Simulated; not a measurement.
Entries from a set of simulations; values are calculated unless marked as measured.

## Stack of 2H-MoOS under Nb2NS2 MXene, upper layer turned by 180° in a perpendicular field

The cell holds 8 atoms: 3 S, 1 Mo, 1 O, 2 Nb and 1 N. Its edges and angles: a = 3.121 Å, b = 3.121 Å, c = 28.906 Å, α = 90.0°, β = 90.0°, γ = 120.0°. Regions: layer 1: 2H-MoOS, 3 atoms (1 S, 1 Mo and 1 O); layer 2: Nb2NS2 MXene, 5 atoms (2 S, 2 Nb and 1 N). Vacuum lies along c.

```yaml
method: plane-wave DFT, LDA, built-in PAW (and 1 further level or step)
program: unnamed code
settings_of_one_run: cutoff 420 eV, 18×18×1 k-mesh, smearing width 0.05 eV, 2 layers, stack of 2H-MoOS under Nb2NS2 MXene, upper layer turned by 180°, PAW set soft 2
cost: 8 runs, 8.2 min in all on 4 threads of Intel Xeon Platinum 8488C (Sapphire Rapids), shared host (the runs of this entry)
notes: The program’s warnings: xc potential rough in thin density. There is no gap over 0.03 eV, with or without the field. The first relaxation ran with spin and lost its moment, and the later runs have none; other magnetic states were not tried. Spin-orbit coupling is left out, which matters for the bands of elements this heavy. The MXene’s terminations sit over the metal atoms of its far layer; the site over carbon or nitrogen, which some compounds prefer, was not run.
gap_without_field: none
work_function_upper_face: 5.44 eV
step_between_the_vacuum_levels: 0.705 eV
equivalent_conductor_thickness_atoms_held: 12.8 Å
```

The induced dipole equals that of a perfect conductor 12.78 Å thick, while the outer atoms lie 10.91 Å apart. The two faces differ: the vacuum level above lies 0.71 eV higher than the one below.

[Logs are printed without paths, hosts, clocks, repeated set-up lines and the standing remarks that a program may print on its own settings, such as how far it seeks lower states.]

[Hosts, paths, dates, database ids (printed as entryN), source tags and the programs' standing remarks are cut or masked in the printed files.]

[Maps of the electrostatic potential energy from the program leave out the sawtooth potential of an applied field or a dipole correction, so their vacuum need not be flat; planar profiles and work functions include it.]
